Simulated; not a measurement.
# hcp Ti(0001) / fcc Al(111) interface: specific resistance, part 2 of 3

How much resistance does one hcp Ti(0001) / fcc Al(111) interface add to a current across the layers?

unnamed code; plane-wave DFT, PBE, PAW files; ballistic transport by layer matching (Landauer), zero bias; PAW set soft_1 (the session's first sound run).

So far, transmission per spin nearest the Fermi level: step 2 (transmission: PBE) 0.217.

### 4. Transmission: PBE, coarse mesh, least span asked of the mesh across the current 40 Å

The same cell on a mesh a third as fine shows what a quick run would give. To save time only the energies from -0.06 to 0.06 eV are solved. The mesh is 16×16 and the cutoff, the files' own for this level, 420 eV.

This step: plane-wave DFT, PBE, PAW files; ballistic transport by layer matching (Landauer), zero bias; PAW set soft_1.

input.yaml

```yaml
crystal:
  lattice:
    - [2.9061735185, 0.0, 0.0]
    - [-1.4530867593, 2.5168200948, 0.0]
    - [0.0, 0.0, 49.3746506404]
  atoms:
    - { symbol: Ti, position: [0.0, 0.0, 0.0202533079] }
    - { symbol: Ti, position: [0.3333333333, 0.6666666667, 0.0691488429] }
    - { symbol: Ti, position: [0.0, 0.0, 0.1180443779] }
    - { symbol: Ti, position: [0.3333333333, 0.6666666667, 0.1669399129] }
    - { symbol: Ti, position: [0.0, 0.0, 0.215835448] }
    - { symbol: Ti, position: [0.3333333333, 0.6666666667, 0.264730983] }
    - { symbol: Ti, position: [0.0, 0.0, 0.313626518] }
    - { symbol: Ti, position: [0.3333333333, 0.6666666667, 0.362522053] }
    - { symbol: Ti, position: [0.0, 0.0, 0.4114175881] }
    - { symbol: Ti, position: [0.3333333333, 0.6666666667, 0.4603131231] }
    - { symbol: Ti, position: [0.0, 0.0, 0.5092086581] }
    - { symbol: Ti, position: [0.3333333333, 0.6666666667, 0.5581041932] }
    - { symbol: Al, position: [0.6666666667, 0.3333333333, 0.6055104929] }
    - { symbol: Al, position: [0.0, 0.0, 0.6514275573] }
    - { symbol: Al, position: [0.3333333333, 0.6666666667, 0.6973446217] }
    - { symbol: Al, position: [0.6666666667, 0.3333333333, 0.7432616861] }
    - { symbol: Al, position: [0.0, 0.0, 0.7891787505] }
    - { symbol: Al, position: [0.3333333333, 0.6666666667, 0.8350958149] }
    - { symbol: Al, position: [0.6666666667, 0.3333333333, 0.8810128793] }
    - { symbol: Al, position: [0.0, 0.0, 0.9269299437] }
    - { symbol: Al, position: [0.3333333333, 0.6666666667, 0.9728470081] }
kpoints:
  mp_grid: { grid: [15, 15, 1] }
hamiltonian:
  xc: pbe
  pseudopotentials: { kind: paw, paw: { folder: soft_1 } }
scf:
  occupations: { method: fermi_dirac, width: 0.1 }
output:
  transmission:
    leads: [[5, 7], [15, 16]]
    kmesh: [16, 16]
    e_range: [-0.06, 0.06]
    de: 0.04
  write_potential: true
  write_density: true
  volumetric_format: npy
```

Started as:

```
dft run input.yaml --threads 4 --pin off --max-ram 15360MiB --backend cpu --events-out ev --progress --plain --runs-dir out
```

Numbers of over 12 decimals in the logs are rounded to 6 here.

The program printed:

```text
[...]
Crystal: 21 atoms, lattice volume = 361.142 Å³
Basis set: ecut = 420 eV, 7029 PW (Γ)
Bands: 107, of which v1, the nominal top of the filled ones, is band 86 counted from 1 (85 counted from 0)
Symmetry: 6 space group operations
[...]
k-points: 27 of 225 (time reversal used)
[...]
SCF iter   1: F=—  HF=-34839.749691 eV  |F-HF|=—  |Δ(HF+E_count)|=         —  Δρ=3.98e-2  dr2=8.86e2  ethr=3.10e-3  ⟨swp⟩=7.4  Hψ=11241  notcnv=0
[...]
SCF iter   9: F=-34834.104688 eV  HF=-34834.104688 eV  |F-HF|=2.46e-8  |Δ(HF+E_count)|=   7.64e-9  Δρ=9.50e-7  dr2=2.59e-8  ethr=5.85e-11  ⟨swp⟩=12.6  Hψ=9369  notcnv=0
SCF 1 converged in 9 iterations: F = -34834.104688 eV  dr2 = 2.59e-8
[...]
transmission: 116 of 1110 steps passed
transmission: 222 of 1110 steps passed
[...]
transmission: 1110 of 1110 steps passed
SCF converged after 9 iterations
Free energy (F): -34834.104688 eV
[...]
Internal energy: -34833.461585 eV  (E = F + TS)
E sigma→0 (E₀):  -34833.783136 eV
Entropy (-TS):   -0.643104 eV (-30.624 meV/atom)
Fermi energy:    10.860057 eV
[...]
--- Band table (eV; the first three rows and the last of 27) ---
  k-point 0: bands = [... 82 lower, 11.4693, 11.6391, 11.6391, 11.6397, 11.6397, 11.6769, 11.6769, 11.6783, ... 17 higher]
  k-point 1: bands = [... 82 lower, 11.3722, 11.5488, 11.5527, 11.5977, 11.6243, 11.6852, 11.7110, 11.7148, ... 17 higher]
  k-point 2: bands = [... 82 lower, 11.1744, 11.3064, 11.3401, 11.4155, 11.4511, 11.5646, 11.6295, 11.6964, ... 17 higher]
  k-point 26: bands = [... 82 lower, 9.7749, 9.8076, 9.8093, 9.8241, 9.8249, 9.8678, 9.8716, 10.2409, ... 17 higher]
--- Transmission ---
  basis      : 61 plane waves across, 37 finite elements along
  points     : 30, standing for a mesh of 16 x 16
[...]
channels       : 5.234375e-1 a spin
    conductance    : none, the energies end too early or step too widely for 300 K: set another output.transmission.e_range or a lower de, or, where they end at an eighth of basis.ecutwfc, a higher one
    slowest decay  : 0.0255 /Å at (0.1250, 0.1250)
[...]
channels       : 1.269531e0 a spin
[...]
slowest decay  : 0.0682 /Å at (0.3125, 0.3125)
  junction   : crystal 0 to crystal 1, 14.98 to 37.13 Å
    transmission   : 1.795496e-1 a spin
[...]
```

The job ended after 51 s (4 threads of Arm Neoverse V1, shared host; peak memory 1.5 GiB; 3.4 min of CPU time).

The run finished; it serves as a test, and its numbers are not taken as the result.

### 5. Resistance: PBE, coarse mesh

This step: plane-wave DFT, PBE, PAW files; ballistic transport by layer matching (Landauer), zero bias; specific resistance of one interface, 1/T less the mean of the leads' 1/N; PAW set soft_1.

Numbers from this step:

```yaml
area_resistance: 3.444 fΩ m²
t_over_the_leads_mean_channel_count: 0.2182
twice_the_interface_resistance_2ar_or_2ar_star_for_magnets: 6.888 fΩ m²
```

Twice the interface resistance is 6.89 fΩ m² here, against 6.03 in the first run; 21.8 % of the two leads' mean channel count pass, 23.8 % before.

### 6. Transmission: LDA

The functional changes to LDA at the same atoms, which shifts d bands against the Fermi level. To save time only the energies from -0.06 to 0.06 eV are solved. The mesh is 48×48 and the cutoff, the files' own for this level, 420 eV.

This step: plane-wave DFT, LDA, PAW files; ballistic transport by layer matching (Landauer), zero bias; PAW set soft_1.

Changes to input.yaml since step 4:

```diff
@@ -30,4 +30,4 @@
 hamiltonian:
-  xc: pbe
-  pseudopotentials: { kind: paw, paw: { folder: soft_1 } }
+  xc: lda
+  pseudopotentials: { kind: paw, paw: { folder: soft_1 }, xc_functional: pbe }
 scf:
@@ -37,3 +37,3 @@
     leads: [[5, 7], [15, 16]]
-    kmesh: [16, 16]
+    kmesh: [48, 48]
     e_range: [-0.06, 0.06]
```

The program printed:

```text
[...]
Crystal: 21 atoms, lattice volume = 361.142 Å³
Basis set: ecut = 420 eV, 7029 PW (Γ)
Bands: 107, of which v1, the nominal top of the filled ones, is band 86 counted from 1 (85 counted from 0)
Symmetry: 6 space group operations
[...]
k-points: 27 of 225 (time reversal used)
[...]
SCF iter   1: F=—  HF=-34025.970621 eV  |F-HF|=—  |Δ(HF+E_count)|=         —  Δρ=4.04e-2  dr2=1.03e3  ethr=3.10e-3  ⟨swp⟩=7.5  Hψ=11436  notcnv=0
[...]
SCF iter   9: F=-34019.481350 eV  HF=-34019.481350 eV  |F-HF|=4.09e-8  |Δ(HF+E_count)|=   1.98e-8  Δρ=9.38e-7  dr2=4.22e-8  ethr=5.85e-11  ⟨swp⟩=13.0  Hψ=9473  notcnv=0
the search or the solves at the SCF's close seem to have found levels that the self-consistency loop had missed (the run counts 1). By its estimate they hold 3.34e-9 electrons. The energies and the density leave them out; if the run goes on with those levels, later outputs use occupations computed again with them
SCF 1 converged in 9 iterations: F = -34019.481350 eV  dr2 = 4.22e-8
[...]
transmission: 806 of 8029 steps passed
transmission: 1612 of 8029 steps passed
[...]
transmission: 8029 of 8029 steps passed
SCF converged after 9 iterations
Free energy (F): -34019.481350 eV
[...]
Internal energy: -34018.818384 eV  (E = F + TS)
E sigma→0 (E₀):  -34019.149867 eV
Entropy (-TS):   -0.662966 eV (-31.570 meV/atom)
Fermi energy:    10.585584 eV
[...]
--- Band table (eV; the first three rows and the last of 27) ---
  k-point 0: bands = [... 82 lower, 11.1807, 11.3379, 11.3379, 11.3385, 11.3385, 11.3761, 11.3761, 11.3773, ... 17 higher]
  k-point 1: bands = [... 82 lower, 11.0793, 11.2492, 11.2539, 11.2990, 11.3259, 11.3882, 11.4131, 11.4138, ... 17 higher]
  k-point 2: bands = [... 82 lower, 10.8825, 11.0117, 11.0462, 11.1241, 11.1573, 11.2714, 11.3376, 11.4038, ... 17 higher]
  k-point 26: bands = [... 82 lower, 9.5279, 9.5436, 9.5497, 9.5503, 9.5605, 9.5828, 9.5853, 9.9748, ... 17 higher]
--- Transmission ---
  basis      : 61 plane waves across, 37 finite elements along
  points     : 217, standing for a mesh of 48 x 48
[...]
channels       : 6.015625e-1 a spin
[...]
slowest decay  : 0.0304 /Å at (0.4167, 0.1667)
[...]
channels       : 1.320747e0 a spin
[...]
slowest decay  : 0.0499 /Å at (0.3333, 0.3125)
  junction   : crystal 0 to crystal 1, 14.98 to 37.13 Å
    transmission   : 2.189035e-1 a spin
[...]
```

Run time: 77 s. Hardware: 4 threads; peak memory 1.5 GiB.

Numbers from this step:

| Property | Result |
| --- | --- |
| free energy | -34019.4814 eV |
| energy at zero smearing | -34019.1499 eV |
| Fermi energy | 10.59 eV |
| step of the lead's potential | 7.5 meV |
| step of the upper lead's potential | 9.9 meV |

Per spin. The transmission, zone mean by energy, zero at the Fermi level:

| energy (eV) | transmission, zone mean |
| --- | --- |
| -0.0600 | 0.209 |
| -0.0200 | 0.219 |
| 0.0200 | 0.232 |
| 0.0600 | 0.254 |

Over the solved energies the transmission per spin lies between 0.209 and 0.254, out of 0.625 channels of the lead on average (up to 0.677).

### 7. Resistance: LDA

This step: plane-wave DFT, LDA, PAW files; ballistic transport by layer matching (Landauer), zero bias; specific resistance of one interface, 1/T less the mean of the leads' 1/N; PAW set soft_1.

This step gave:

- area resistance: 3.020 fΩ m²
- T over the leads' mean channel count: 0.2340
- twice the interface resistance (2AR, or 2AR* for magnets): 6.039 fΩ m²

Twice the interface resistance is 6.04 fΩ m² here, against 6.03 in the first run; 23.4 % of the two leads' mean channel count pass, 23.8 % before.

### 8. Transmission: r2SCAN, cutoff 500 eV

The same with r2SCAN, the dearer rung. To save time only the energies from -0.06 to 0.06 eV are solved. The mesh is 48×48 and the cutoff, the files' own for this level, 500 eV.

This step: plane-wave DFT, r2SCAN, PAW files; ballistic transport by layer matching (Landauer), zero bias; PAW set soft_1.

Changes to input.yaml since step 6:

```diff
@@ -30,4 +30,4 @@
 hamiltonian:
-  xc: lda
-  pseudopotentials: { kind: paw, paw: { folder: soft_1 }, xc_functional: pbe }
+  xc: r2scan
+  pseudopotentials: { kind: paw, paw: { folder: soft_1 } }
 scf:
```

The program printed:

```text
[...]
Crystal: 21 atoms, lattice volume = 361.142 Å³
Basis set: ecut = 500 eV, 9169 PW (Γ), exchange–correlation on 96×96×1500 points (64 copies of the dense FFT grid, shifted against one another)
Bands: 107, of which v1, the nominal top of the filled ones, is band 86 counted from 1 (85 counted from 0)
Symmetry: 6 space group operations
[...]
k-points: 27 of 225 (time reversal used)
[...]
SCF iter   1: F=—  HF=-34921.168300 eV  |F-HF|=—  |Δ(HF+E_count)|=         —  Δρ=4.62e-2  dr2=6.65e2  dr2_τ=2.29e-1  ethr=3.10e-3  ⟨swp⟩=7.7  Hψ=11813  notcnv=0
[...]
SCF iter  17: F=-34916.634300 eV  HF=-34916.634300 eV  |F-HF|=5.14e-8  |Δ(HF+E_count)|=   2.30e-9  Δρ=9.19e-7  dr2=5.31e-8  dr2_τ=2.07e-10  ethr=5.85e-11  ⟨swp⟩=1.0  Hψ=5940  notcnv=0
SCF 1 converged in 17 iterations: F = -34916.634300 eV  dr2 = 5.31e-8
[...]
transmission: 890 of 8897 steps passed
transmission: 1784 of 8897 steps passed
[...]
transmission: 8897 of 8897 steps passed
SCF converged after 17 iterations
Free energy (F): -34916.634300 eV
[...]
Internal energy: -34916.072148 eV  (E = F + TS)
E sigma→0 (E₀):  -34916.353224 eV
Entropy (-TS):   -0.562152 eV (-26.769 meV/atom)
Fermi energy:    10.893166 eV
[...]
--- Band table (eV; the first three rows and the last of 27) ---
  k-point 0: bands = [... 82 lower, 11.5584, 11.7653, 11.7653, 11.7659, 11.7659, 11.8035, 11.8035, 11.8058, ... 17 higher]
  k-point 1: bands = [... 82 lower, 11.4671, 11.6671, 11.6692, 11.7181, 11.7429, 11.8046, 11.8320, 11.8444, ... 17 higher]
  k-point 2: bands = [... 82 lower, 11.2588, 11.4013, 11.4347, 11.5096, 11.5531, 11.6702, 11.7338, 11.8060, ... 17 higher]
  k-point 26: bands = [... 82 lower, 9.7085, 9.7404, 9.7541, 9.7909, 9.8011, 9.8720, 9.8824, 10.2128, ... 17 higher]
--- Transmission ---
  basis      : 85 plane waves across, 41 finite elements along
  points     : 217, standing for a mesh of 48 x 48
[...]
channels       : 5.677083e-1 a spin
[...]
slowest decay  : 0.0139 /Å at (0.1667, 0.0833)
[...]
channels       : 1.234809e0 a spin
[...]
slowest decay  : 0.0183 /Å at (0.3333, 0.2917)
  junction   : crystal 0 to crystal 1, 14.98 to 37.13 Å
    transmission   : 2.099828e-1 a spin
[...]
```

Run time: 2.6 min. Hardware: 4 threads; peak memory 2.4 GiB.

This step gave:

```yaml
free_energy: -34916.6343 eV
energy_at_zero_smearing: -34916.3532 eV
fermi_energy: 10.89 eV
step_of_the_lead_s_potential: 9 meV
step_of_the_upper_lead_s_potential: 6.5 meV
```

Per spin. Transmission, zone mean against energy, zero at the Fermi level:

| energy (eV) | transmission, zone mean |
| --- | --- |
| -0.0600 | 0.196 |
| -0.0200 | 0.210 |
| 0.0200 | 0.227 |
| 0.0600 | 0.245 |

Over the solved energies the transmission per spin lies between 0.196 and 0.245, out of 0.587 channels of the lead on average (up to 0.625).

### 9. Resistance: r2SCAN

This step: plane-wave DFT, r2SCAN, PAW files; ballistic transport by layer matching (Landauer), zero bias; specific resistance of one interface, 1/T less the mean of the leads' 1/N; PAW set soft_1.

This step gave:

```yaml
area_resistance: 3.112 fΩ m²
t_over_the_leads_mean_channel_count: 0.2410
twice_the_interface_resistance_2ar_or_2ar_star_for_magnets: 6.225 fΩ m²
```

Twice the interface resistance is 6.22 fΩ m² here, against 6.03 in the first run; 24.1 % of the two leads' mean channel count pass, 23.8 % before.

### 10. Transmission: PBE on the lower metal's lattice, in plane spacing 2.95 Å, lattice of Ti

The common lattice is now the lower metal's own, which puts all the misfit on the upper one. To save time only the energies from -0.06 to 0.06 eV are solved. The mesh is 48×48 and the cutoff, the files' own for this level, 420 eV.

This step: plane-wave DFT, PBE, PAW files; ballistic transport by layer matching (Landauer), zero bias; PAW set soft_1.

The cell differs from the one that the last finished run ended in (a 2.906 → 2.950 Å, b 2.906 → 2.950 Å, c 49.375 → 47.918 Å).

input.yaml

```yaml
crystal:
  lattice:
    - [2.95, 0.0, 0.0]
    - [-1.475, 2.5547749412, 0.0]
    - [0.0, 0.0, 47.9184857829]
  atoms:
    - { symbol: Ti, position: [0.0, 0.0, 0.020868773] }
    - { symbol: Ti, position: [0.3333333333, 0.6666666667, 0.069764308] }
    - { symbol: Ti, position: [0.0, 0.0, 0.118659843] }
    - { symbol: Ti, position: [0.3333333333, 0.6666666667, 0.167555378] }
    - { symbol: Ti, position: [0.0, 0.0, 0.2164509131] }
    - { symbol: Ti, position: [0.3333333333, 0.6666666667, 0.2653464481] }
    - { symbol: Ti, position: [0.0, 0.0, 0.3142419831] }
    - { symbol: Ti, position: [0.3333333333, 0.6666666667, 0.3631375181] }
    - { symbol: Ti, position: [0.0, 0.0, 0.4120330532] }
    - { symbol: Ti, position: [0.3333333333, 0.6666666667, 0.4609285882] }
    - { symbol: Ti, position: [0.0, 0.0, 0.5098241232] }
    - { symbol: Ti, position: [0.3333333333, 0.6666666667, 0.5587196582] }
    - { symbol: Al, position: [0.6666666667, 0.3333333333, 0.606125958] }
    - { symbol: Al, position: [0.0, 0.0, 0.6520430224] }
    - { symbol: Al, position: [0.3333333333, 0.6666666667, 0.6979600868] }
    - { symbol: Al, position: [0.6666666667, 0.3333333333, 0.7438771512] }
    - { symbol: Al, position: [0.0, 0.0, 0.7897942156] }
    - { symbol: Al, position: [0.3333333333, 0.6666666667, 0.83571128] }
    - { symbol: Al, position: [0.6666666667, 0.3333333333, 0.8816283444] }
    - { symbol: Al, position: [0.0, 0.0, 0.9275454088] }
    - { symbol: Al, position: [0.3333333333, 0.6666666667, 0.9734624732] }
kpoints:
  mp_grid: { grid: [15, 15, 1] }
hamiltonian:
  xc: pbe
  pseudopotentials: { kind: paw, paw: { folder: soft_1 } }
scf:
  occupations: { method: fermi_dirac, width: 0.1 }
output:
  transmission:
    leads: [[5, 7], [15, 16]]
    kmesh: [48, 48]
    e_range: [-0.06, 0.06]
    de: 0.04
  write_potential: true
  write_density: true
  volumetric_format: npy
```

The program printed:

```text
[...]
Crystal: 21 atoms, lattice volume = 361.142 Å³
Basis set: ecut = 420 eV, 6905 PW (Γ)
Bands: 107, of which v1, the nominal top of the filled ones, is band 86 counted from 1 (85 counted from 0)
Symmetry: 6 space group operations
[...]
k-points: 27 of 225 (time reversal used)
[...]
SCF iter   1: F=—  HF=-34839.711277 eV  |F-HF|=—  |Δ(HF+E_count)|=         —  Δρ=4.01e-2  dr2=7.97e2  ethr=3.10e-3  ⟨swp⟩=7.9  Hψ=11149  notcnv=0
[...]
SCF iter   9: F=-34834.141967 eV  HF=-34834.141967 eV  |F-HF|=8.45e-9  |Δ(HF+E_count)|=   1.28e-8  Δρ=1.08e-6  dr2=9.85e-9  ethr=5.85e-11  ⟨swp⟩=12.0  Hψ=9274  notcnv=0
SCF 1 converged in 9 iterations: F = -34834.141967 eV  dr2 = 9.85e-9
[...]
transmission: 786 of 7812 steps passed
transmission: 1570 of 7812 steps passed
[...]
transmission: 7812 of 7812 steps passed
SCF converged after 9 iterations
Free energy (F): -34834.141967 eV
[...]
Internal energy: -34833.523643 eV  (E = F + TS)
E sigma→0 (E₀):  -34833.832805 eV
Entropy (-TS):   -0.618323 eV (-29.444 meV/atom)
Fermi energy:    10.861600 eV
[...]
--- Band table (eV; the first three rows and the last of 27) ---
  k-point 0: bands = [... 82 lower, 11.5119, 11.5119, 11.5329, 11.5620, 11.5620, 11.5652, 11.5652, 11.6285, ... 17 higher]
  k-point 1: bands = [... 82 lower, 11.4175, 11.4455, 11.4754, 11.5461, 11.5601, 11.5779, 11.5790, 11.6313, ... 17 higher]
  k-point 2: bands = [... 82 lower, 11.2178, 11.2958, 11.3584, 11.4173, 11.4772, 11.5856, 11.6601, 11.7577, ... 17 higher]
  k-point 26: bands = [... 82 lower, 9.7014, 9.7472, 9.7505, 9.7524, 9.7567, 9.8138, 9.8259, 10.1882, ... 17 higher]
--- Transmission ---
  basis      : 61 plane waves across, 36 finite elements along
  points     : 217, standing for a mesh of 48 x 48
[...]
channels       : 6.241319e-1 a spin
[...]
slowest decay  : 0.0140 /Å at (0.2292, 0.2292)
[...]
channels       : 1.266059e0 a spin
[...]
slowest decay  : 0.0530 /Å at (0.2917, 0.2917)
  junction   : crystal 0 to crystal 1, 14.58 to 36.05 Å
    transmission   : 2.229902e-1 a spin
[...]
```

Run time: 76 s. Hardware: 4 threads; peak memory 1.5 GiB; 4.9 min of CPU time.

Numbers from this step:

```
free energy                        : -34834.1420 eV
energy at zero smearing            : -34833.8328 eV
Fermi energy                       : 10.86 eV
cell area                          : 7.537 Å²
step of the lead's potential       : 7.2 meV
step of the upper lead's potential : 13 meV
```

Per spin. The transmission, zone mean by energy, zero at the Fermi level:

| energy (eV) | transmission, zone mean |
| --- | --- |
| -0.0600 | 0.205 |
| -0.0200 | 0.223 |
| 0.0200 | 0.244 |
| 0.0600 | 0.257 |

Over the solved energies the transmission per spin lies between 0.205 and 0.257, out of 0.639 channels of the lead on average (up to 0.677).

### 11. Resistance: PBE on the lower metal's lattice

This step: plane-wave DFT, PBE, PAW files; ballistic transport by layer matching (Landauer), zero bias; specific resistance of one interface, 1/T less the mean of the leads' 1/N; PAW set soft_1.

Numbers from this step:

```yaml
area_resistance: 3.048 fΩ m²
t_over_the_leads_mean_channel_count: 0.2424
twice_the_interface_resistance_2ar_or_2ar_star_for_magnets: 6.096 fΩ m²
```

Twice the interface resistance is 6.10 fΩ m² here, against 6.03 in the first run; 24.2 % of the two leads' mean channel count pass, 23.8 % before.

(Continued in part 3 of 3.)

[Logs are printed without paths, hosts, clocks, repeated set-up lines and the standing remarks that a program may print on its own settings, such as how far it seeks lower states.]

[Hosts, paths, dates, database ids (printed as entryN), source tags and the programs' standing remarks are cut or masked in the printed files.]
